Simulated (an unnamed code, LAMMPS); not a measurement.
# Structural relaxation of glassy 63SiO2-22Al2O3-15ZnO (mol %) (89 atoms), part 2 of 2

Wanted: the relaxed structure of glassy 63SiO2-22Al2O3-15ZnO (mol %) (89 atoms) and its electronic structure.

unnamed code; Kohn-Sham DFT, PBE, PAW (set soft_2), plane waves.

The cell: 17 Si, 12 Al, 4 Zn and 56 O. The quench rate of 20 K/ps is many orders above laboratory rates. The starting topology of bonds comes from the classical model. The Brillouin zone is sampled at Γ only, in a cell whose shortest periodic width is 10 Å.

So far. Step 4 (Relaxation): The relaxation changed the energy by -39.7 meV/atom, and atoms moved by 0.16 Å r.m.s., 0.75 Å at most.

## (5) Local order after relaxation

Bonds before and after, by the cutoffs listed below:

```csv
pair,bonds before,bonds after,mean before (Å),mean after (Å),spread before (Å),spread after (Å)
O-Si,68,68,1.616,1.632,0.041,0.029
O-Al,48,48,1.761,1.784,0.068,0.060
O-Zn,15,15,2.005,1.978,0.118,0.098
```

Density 2.93 g/cm³, 12.48 Å³ an atom.

Pair distribution functions g(r), in bins of 0.2 Å:

```csv
r (Å),total,O-O,O-Si,O-Al,O-Zn,Si-Si,Si-Al
1.50,0.27,0.00,1.12,0.00,0.00,0.00,0.00
1.70,3.57,0.00,10.71,5.88,0.00,0.00,0.00
1.90,0.99,0.00,0.00,4.08,5.33,0.00,0.00
2.10,0.11,0.00,0.00,0.00,1.86,0.00,0.00
2.30,0.05,0.00,0.00,0.13,0.40,0.00,0.00
2.50,0.53,1.35,0.00,0.00,0.00,0.00,0.00
2.70,1.51,3.51,0.00,0.17,0.54,0.00,0.28
2.90,1.17,2.01,0.22,0.47,0.23,2.16,1.28
3.10,1.28,1.35,0.48,0.68,0.81,3.52,2.25
3.30,0.99,0.78,0.68,0.84,1.28,1.46,2.21
3.50,0.88,0.61,1.38,1.45,0.48,0.00,0.17
3.70,0.92,0.49,1.45,1.39,1.43,0.21,0.78
3.90,0.91,0.65,1.40,0.73,1.54,0.41,1.42
4.10,1.25,0.58,2.08,1.57,1.62,1.11,1.56
4.30,1.09,0.70,1.44,1.73,1.27,1.17,0.92
4.50,1.02,0.87,0.94,1.43,1.46,1.35,0.53
4.70,1.00,1.33,0.59,0.87,0.80,1.65,0.98
4.90,1.06,1.38,0.82,0.68,0.58,0.63,1.72
5.10,0.88,1.32,0.55,0.60,0.30,0.71,1.08
```

Bonds by pair of elements; cutoffs follow the first minimum of g(r), held within bounds set by covalent radii, and pairs that aren't listed don't count as bonded:

```csv
pair A-B,cutoff (Å),bonds,mean length (Å),spread (Å),shortest (Å),B about A,A about B
O-Si,2.08,68,1.63,0.029,1.58,1.21,4
O-Al,2.19,48,1.78,0.06,1.65,0.857,4
O-Zn,2.43,15,1.98,0.098,1.86,0.268,3.75
```

How many atoms have how many bonded neighbours:

```csv
element,mean,2,3,4
Al,4,0,0,12
O,2.34,37,19,0
Si,4,0,0,17
Zn,3.75,0,1,3
```

Bond angles (no mean is given where the spread exceeds 20°):

```csv
angle,count,mean (°),spread (°)
O-Si-O,102,109,5.8
O-Al-O,72,109,11.9
Al-O-Si,25,133,16
Si-O-Si,22,144,15.3
O-Zn-O,21,110,18.3
```

Oxygen atoms by the number of network formers (Si, P, Ge, B, Al, As, Ga) bound to them:

```csv
network formers bound to O,O atoms,per cent
0,0,0
1,3,5.4
2,46,82.1
3,7,12.5
```

Network units: each former by its oxygen neighbours and how many of them bridge to another former:

```csv
former,O neighbours,bridging O,atoms
Si,4,3,2
Si,4,4,15
Al,4,3,1
Al,4,4,11
```

Bond length by coordination (bonds to H left out):

```csv
element,coordination,atoms,mean bond length (Å)
O,2,37,1.66
O,3,19,1.82
Zn,3,1,1.94
Zn,4,3,1.99
```

Rings of the network by King's shortest-path rule, up to 12 atoms, one path for each pair of neighbours; H, halogens, alkali and alkaline-earth atoms are left out, and the last column divides by all other atoms, bonded or not:

```csv
ring size (atoms),rings,per network atom
4,3,0.034
6,10,0.112
8,20,0.225
10,24,0.27
12,17,0.191
```

First main peaks of g(r), for some of the pairs, lie near 2.7 Å (O-O), 1.6 Å (O-Si), 1.8 Å (O-Al), 1.9 Å (O-Zn), 3.1 Å (Si-Si) and 3.2 Å (Si-Al). Counting bonds as in the table, all Al atoms have 4, 66 % of O atoms have 2, all Si atoms have 4 and 75 % of Zn atoms have 4 bonded neighbours. The O-Si-O angle averages 109° with a spread of 6°. Counting bonds to Si and Al alone, not to Zn, 82 % of the oxygens join two of these atoms and 5 % one; 12 % join three. The commonest Si unit has 4 oxygens, 4 of them shared with other formers (15 of 17 atoms). Rings of 10 atoms are the most common (32 % of those counted); sizes run from 4 to 12, where the search stops.

## (6) Single point at the relaxed geometry

The electronic structure is read at the final geometry, in a run of its own.

File input.yaml:

```yaml
crystal:
  lattice:
    - [10.35762, 0.0, 0.0]
    - [0.0, 10.35762, 0.0]
    - [0.0, 0.0, 10.35762]
  atoms:
    - { symbol: Si, position: [0.10344, 0.79295, 0.88531] }
    - { symbol: Si, position: [0.92655, 0.42456, 0.87684] }
    - { symbol: Si, position: [0.38458, 0.87544, 0.40871] }
    - { symbol: Si, position: [0.87727, 0.63077, 0.38355] }
    - { symbol: Si, position: [0.84045, 0.76709, 0.96868] }
    - { symbol: Si, position: [0.37904, 0.17208, 0.31194] }
    - { symbol: Si, position: [0.29548, 0.87274, 0.67564] }
    - { symbol: Si, position: [0.75811, 4.0e-05, 0.15738] }
    - { symbol: Si, position: [0.40384, 0.57861, 0.66383] }
    - { symbol: Si, position: [0.70014, 0.40812, 0.03425] }
    - { symbol: Si, position: [0.30282, 0.55309, 0.92274] }
    - { symbol: Si, position: [0.88555, 0.2535, 0.22307] }
    - { symbol: Si, position: [0.02185, 0.15045, 0.83326] }
    - { symbol: Si, position: [0.61524, 0.61976, 0.23285] }
    - { symbol: Si, position: [0.51197, 0.99627, 0.83089] }
    - { symbol: Si, position: [0.51781, 0.17131, 0.05898] }
    - { symbol: Si, position: [0.49764, 0.42799, 0.42796] }
    - { symbol: Al, position: [0.13631, 0.34061, 0.3538] }
    - { symbol: Al, position: [0.71211, 0.23996, 0.49089] }
    - { symbol: Al, position: [0.00259, 0.57825, 0.13779] }
    - { symbol: Al, position: [0.8989, 0.92445, 0.42703] }
    - { symbol: Al, position: [0.45294, 0.79095, 0.05862] }
    - { symbol: Al, position: [0.02722, 0.50489, 0.58338] }
    - { symbol: Al, position: [0.2037, 0.61642, 0.35662] }
    - { symbol: Al, position: [0.9904, 0.2018, 0.57248] }
    - { symbol: Al, position: [0.56821, 0.69372, 0.85381] }
    - { symbol: Al, position: [0.64663, 0.95621, 0.45677] }
    - { symbol: Al, position: [0.79523, 0.0404, 0.69508] }
    - { symbol: Al, position: [0.18661, 0.82592, 0.17033] }
    - { symbol: Zn, position: [0.15022, 0.32009, 0.03629] }
    - { symbol: Zn, position: [0.15984, 0.02628, 0.41008] }
    - { symbol: Zn, position: [0.70954, 0.53954, 0.61579] }
    - { symbol: Zn, position: [0.06275, 0.04166, 0.09971] }
    - { symbol: O, position: [0.09813, 0.1856, 0.70171] }
    - { symbol: O, position: [0.55985, 0.60013, 0.70889] }
    - { symbol: O, position: [0.92503, 0.26859, 0.87521] }
    - { symbol: O, position: [0.01309, 0.46637, 0.00493] }
    - { symbol: O, position: [0.32821, 0.88021, 0.10283] }
    - { symbol: O, position: [0.88096, 0.68015, 0.08943] }
    - { symbol: O, position: [0.95265, 0.76478, 0.8543] }
    - { symbol: O, position: [0.18912, 0.6621, 0.90895] }
    - { symbol: O, position: [0.24332, 0.45836, 0.31735] }
    - { symbol: O, position: [0.10126, 0.9484, 0.25557] }
    - { symbol: O, position: [0.51803, 0.854, 0.90592] }
    - { symbol: O, position: [0.7924, 0.90423, 0.03979] }
    - { symbol: O, position: [0.40177, 0.01677, 0.33634] }
    - { symbol: O, position: [0.58408, 0.30538, 0.01182] }
    - { symbol: O, position: [0.63448, 0.39711, 0.50986] }
    - { symbol: O, position: [0.75915, 0.94933, 0.3109] }
    - { symbol: O, position: [0.35849, 0.7286, 0.66733] }
    - { symbol: O, position: [0.0415, 0.28269, 0.21852] }
    - { symbol: O, position: [0.62304, 0.0768, 0.13245] }
    - { symbol: O, position: [0.04496, 0.34828, 0.50084] }
    - { symbol: O, position: [0.64722, 0.53528, 0.1047] }
    - { symbol: O, position: [0.72742, 0.64652, 0.33909] }
    - { symbol: O, position: [0.43818, 0.63867, 0.95909] }
    - { symbol: O, position: [0.45977, 0.10261, 0.93215] }
    - { symbol: O, position: [0.86839, 0.56623, 0.53196] }
    - { symbol: O, position: [0.94673, 0.76927, 0.3945] }
    - { symbol: O, position: [0.87889, 0.10601, 0.15537] }
    - { symbol: O, position: [0.82001, 0.25266, 0.36165] }
    - { symbol: O, position: [0.5124, 0.53148, 0.31341] }
    - { symbol: O, position: [0.99253, 0.05727, 0.47882] }
    - { symbol: O, position: [0.46428, 0.28515, 0.37802] }
    - { symbol: O, position: [0.23316, 0.1954, 0.36726] }
    - { symbol: O, position: [0.64873, 0.02975, 0.77252] }
    - { symbol: O, position: [0.72569, 0.70975, 0.88224] }
    - { symbol: O, position: [0.27309, 0.91649, 0.5241] }
    - { symbol: O, position: [0.39983, 0.9779, 0.72315] }
    - { symbol: O, position: [0.11991, 0.1481, 0.96106] }
    - { symbol: O, position: [0.56235, 0.75561, 0.17945] }
    - { symbol: O, position: [0.92555, 0.02965, 0.8041] }
    - { symbol: O, position: [0.09462, 0.8678, 0.02165] }
    - { symbol: O, position: [0.80797, 0.34549, 0.12632] }
    - { symbol: O, position: [0.33073, 0.49836, 0.77517] }
    - { symbol: O, position: [0.39671, 0.19404, 0.15699] }
    - { symbol: O, position: [0.13791, 0.60762, 0.51381] }
    - { symbol: O, position: [0.13854, 0.66389, 0.19622] }
    - { symbol: O, position: [0.30607, 0.76104, 0.33728] }
    - { symbol: O, position: [0.52477, 0.83989, 0.46469] }
    - { symbol: O, position: [0.40237, 0.49649, 0.53329] }
    - { symbol: O, position: [0.98344, 0.48219, 0.74483] }
    - { symbol: O, position: [0.28486, 0.43785, 0.02041] }
    - { symbol: O, position: [0.60825, 0.11238, 0.48644] }
    - { symbol: O, position: [0.7844, 0.92607, 0.55996] }
    - { symbol: O, position: [0.95206, 0.52568, 0.29418] }
    - { symbol: O, position: [0.82275, 0.20051, 0.61981] }
    - { symbol: O, position: [0.76928, 0.45227, 0.89819] }
    - { symbol: O, position: [0.16707, 0.87176, 0.76291] }
kpoints:
  mp_grid: { grid: [1, 1, 1] }
hamiltonian:
  xc: pbe
scf:
  occupations: { method: fixed }
output:
  forces: true
  stress: true
  populations: true
  dos:
    method: { smearing: { sigma: 0.08 } }
    de: 0.1
    projected: { site_lists: { Al: [Al], O: [O], Si: [Si], Zn: [Zn] } }
  eigenvalues: true
  write_density: true
  write_potential: true
  volumetric_format: npy
  elf: true
```

The run is started by

```bash
$ dft run input.yaml --threads 4 --pin off --max-ram 8192MiB --backend cpu --events-out ev --progress --plain --runs-dir out
```

Numbers of over 12 decimals in the logs are rounded to 6 here.

Output:

```text
[...]
Crystal: 89 atoms, lattice volume = 1111.168 Å³
Basis set: ecut = 420 eV, 21823 PW (Γ), exchange–correlation on 144×144×144 points (8 copies of the dense FFT grid, shifted against one another)
Bands: 333, of which v1, the nominal top of the filled ones, is band 244 counted from 1 (243 counted from 0)
Symmetry: 1 space group operations
[...]
k-points: 1
[...]
SCF iter   1: F=—  HF=-62402.746008 eV  |F-HF|=—  |Δ(HF+E_count)|=         —  Δρ=2.07e-3  dr2=5.56e-2  ethr=1.77e-3  ⟨swp⟩=4.0  Hψ=1289  notcnv=0  defer=87
[...]
SCF iter   9: F=-62402.758377 eV  HF=-62402.758377 eV  |F-HF|=7.51e-8  |Δ(HF+E_count)|=   4.39e-7  Δρ=2.36e-6  dr2=8.03e-8  ethr=2.05e-11  ⟨swp⟩=19.0  Hψ=3330  notcnv=0
SCF 1 converged in 9 iterations: F = -62402.758377 eV  dr2 = 8.03e-8
[...]
WARN: The input density's exchange-correlation potential varies sharply where the density is thin. Do not read a vacuum level from v_tot or v_xc, or from such a field of the output density. On a cell that repeats whose density bears no net charge and no dipole along the vacuum's axis use v_es (v_loc + v_h of the components); [...]
SCF converged after 9 iterations
Free energy (F): -62402.758377 eV
[...]
Internal energy: -62402.758377 eV  (E = F + TS)
E sigma→0 (E₀):  -62402.758377 eV
Fermi energy:    4.191302 eV
[...]
--- Forces (eV/Å), atoms counted from 1 ---
  atom   1  Si     0.00499621    -0.00389569    -0.02718712
  atom   2  Si    -0.01474973     0.01625186    -0.01768665
  atom   3  Si     0.01286959     0.00176513     0.00110415
  atom   4  Si    -0.02068577    -0.01535192     0.00664983
  atom   5  Si    -0.00428158     0.00738340    -0.01008386
  atom   6  Si     0.00784767    -0.02537693    -0.00641133
  atom   7  Si     0.01089061     0.01055255     0.00260399
  atom   8  Si    -0.04876134    -0.00490321     0.00286933
  atom   9  Si    -0.01237533    -0.00033037    -0.00170876
  atom  10  Si    -0.00391344    -0.00967418    -0.03509398
  atom  11  Si     0.01265972    -0.01132388    -0.01505291
  atom  12  Si    -0.01220538     0.00371237     0.01230866
  atom  13  Si     0.01015833    -0.01602038    -0.01137614
  atom  14  Si    -0.01758412     0.00977049     0.01972601
[...]
atom  88  O      0.00273497    -0.00800661     0.01183389
  atom  89  O     -0.01667185    -0.00330885     0.00447115
  max |Σ_I F_I| component: 8.80e-5 eV/Å
--- Stress (GPa, compression-positive) ---
        5.119104      -0.810162       0.619407
       -0.810159       3.256335      -0.805392
        0.619403      -0.805393       2.185182
  P = ⅓ Tr σ = 3.5202 GPa (35.202 kbar)
--- Band table (eV) ---
[...]
--- Löwdin populations: 89 sites ---
  site symbol       q [e]
     0     Si      2.2478
     1     Si      2.2946
     2     Si      2.2927
[...]
88      O      6.7563
  spilling = 0.011192 (of n_electrons = 488.000000)
```

The job ended after 17 s (4 threads of Arm Neoverse V1, shared host; peak memory 1.4 GiB; 65 s of CPU time).

The program notes that the exchange-correlation potential is rough where the density is thin.

Numbers from this run:

```
free energy                                      : -62402.7584 eV
free energy per atom                             : -701.1546 eV/atom
SCF cycles                                       : 9
pressure                                         : 3.52 GPa
r.m.s. force component                           : 0.01191 eV/Å
longest force                                    : 0.04909 eV/Å
Fermi energy                                     : 4.191 eV
gap (highest filled to lowest empty level) : 3.135 eV
spilling of the projection                       : 0.01119
```

Löwdin charges by element and coordination (they lack the spilled electrons, 0.061 e an atom on average):

```csv
element,coordination,atoms,mean charge (e),spread,least,most
Al,all,12,1.35,0.0334,1.26,1.39
O,all,56,-0.831,0.0587,-1.04,-0.751
O,2,37,-0.807,0.0434,-0.915,-0.751
O,3,19,-0.877,0.0568,-1.04,-0.791
Si,all,17,1.75,0.0332,1.67,1.79
Zn,all,4,1.52,0.0157,1.51,1.55
Zn,3,1,1.52,0,1.52,1.52
Zn,4,3,1.52,0.0181,1.51,1.55
```

Density of states as counts of states in windows of 1 eV (from the Fermi level), total and the larger projections:

```csv
from (eV),to (eV),total,O p,Zn d,Si p,O s
-18,-17,29.7,0.3,0.1,2.7,23.5
-17,-16,8.7,0.1,0.0,0.1,7.0
-16,-15,2.0,0.0,0.0,0.0,1.6
-15,-11,0.0,0.0,0.0,0.0,0.0
-11,-10,0.7,0.5,0.0,0.0,0.0
-10,-9,9.2,6.1,0.0,0.4,0.4
-9,-8,11.4,7.8,0.1,0.9,0.6
-8,-7,15.9,11.0,1.1,1.7,0.4
-7,-6,38.4,24.1,7.1,3.9,0.5
-6,-5,46.2,25.6,14.0,2.6,0.7
-5,-4,52.6,34.3,10.7,2.5,1.3
-4,-3,55.0,45.8,3.1,1.8,1.2
-3,-2,63.9,57.8,1.7,1.2,0.8
-2,-1,56.3,52.4,1.2,0.6,0.5
-1,0,25.1,23.2,0.6,0.2,0.2
0,1,1.3,1.2,0.0,0.0,0.0
1,3,0.0,0.0,0.0,0.0,0.0
3,4,2.4,0.2,0.0,0.0,0.5
4,5,2.8,0.4,0.0,0.1,0.5
```

The curve was stored every 0.100 eV, coarse against its broadening of 0.08 eV, so these counts are rough.

With fixed occupations the program's Fermi level is the highest filled level; weight inside the gap is the broadening of levels at its edges.

Between -21 and -18 eV lie 72 more states.

The levels nearest the highest filled one (over half full), pooled over k-points and spins:

```csv
level less the highest filled one (eV),occupation
-0.637,2
-0.607,2
-0.532,2
-0.408,2
-0.152,2
0,2
3.14,0
4.03,0
4.97,0
5.26,0
5.62,0
5.68,0
```

Mean Löwdin charges: Al +1.35, O -0.83, Si +1.75, Zn +1.52 e (they miss 1.1 % of the electrons, so they add up to more than the cell's charge).

A closer look about Zn32, one of the 4 Zn atoms: 15 atoms, nearest first, numbered in the order of the input, with positions taken from that point.

```csv
atom,x,y,z,distance (Å),bonds,Löwdin charge (e)
Zn32,0.00,0.00,0.00,0.00,3,1.52
O58,1.65,0.28,-0.87,1.88,3,-0.89
O35,-1.55,0.63,0.96,1.93,3,-0.89
O48,-0.78,-1.48,-1.10,2.00,3,-0.90
O55,0.19,1.11,-2.87,3.08,2,-0.79
Si4,1.74,0.94,-2.41,3.11,4,1.72
O88,0.62,-0.90,2.92,3.12,2,-0.78
Si17,-2.19,-1.16,-1.95,3.15,4,1.77
O82,2.84,-0.59,1.34,3.19,2,-0.82
Si9,-3.17,0.40,0.50,3.23,4,1.76
O67,0.17,1.76,2.76,3.28,2,-0.84
Al26,-1.46,1.60,2.47,3.28,4,1.38
O81,-3.18,-0.45,-0.85,3.32,2,-0.75
Al23,3.29,-0.36,-0.34,3.33,4,1.36
Al19,0.03,-3.10,-1.29,3.36,4,1.36
```

The column of bonds counts only the pairs O-Si within 2.08 Å, O-Al within 2.19 Å, O-Zn within 2.43 Å; other neighbours, such as metal atoms beside each other in a compound, aren't counted, and periodic images can show an atom twice.

## (7) Results

| Property | Result |
| --- | --- |
| energy change in the relaxation | -39.69 meV/atom |
| r.m.s. displacement | 0.1599 Å |
| largest displacement | 0.7519 Å |
| free energy per atom | -701.1546 eV/atom |
| pressure | 3.52 GPa |
| r.m.s. force component | 0.01191 eV/Å |
| gap (highest filled to lowest empty level) | 3.135 eV |
| wall time of the 3 DFT runs | 96 s |

What this shows: Relaxation lowers the energy by 39.7 meV/atom and moves atoms by 0.16 Å r.m.s.; the r.m.s. force component goes from 0.77 to 0.012 eV/Å. By the final cutoffs 1 of 131 bonded pairs parted and 1 joined. First to last step the energy falls by 3.533 eV; the largest move, 0.75 Å, is that of Zn30. The O-Zn bonds go from 2.005 Å (spread 0.118) to 1.978 Å (spread 0.098). Counting bonds as in the table, all Al atoms have 4, 66 % of O atoms have 2, all Si atoms have 4 and 75 % of Zn atoms have 4 bonded neighbours. Counting bonds to Si and Al alone, not to Zn, 82 % of the oxygens join two of these atoms and 5 % one; 12 % join three. Between filled and empty levels lie 3.14 eV (at Γ alone); a semilocal functional tends to put such gaps too low. In a disordered cell it changes from sample to sample, and tail or defect levels can set it.

Caveats: The starting topology of bonds comes from the classical model; in DFT 1 of its 131 bonded pairs passed out of the cutoffs and 1 came within them. The pressure of 3.5 GPa shows the cell to be compressed for this functional.

[Logs are printed without paths, hosts, clocks, repeated set-up lines and the standing remarks that a program may print on its own settings, such as how far it seeks lower states.]

[Hosts, paths, dates, database ids (printed as entryN), source tags and the programs' standing remarks are cut or masked in the printed files.]
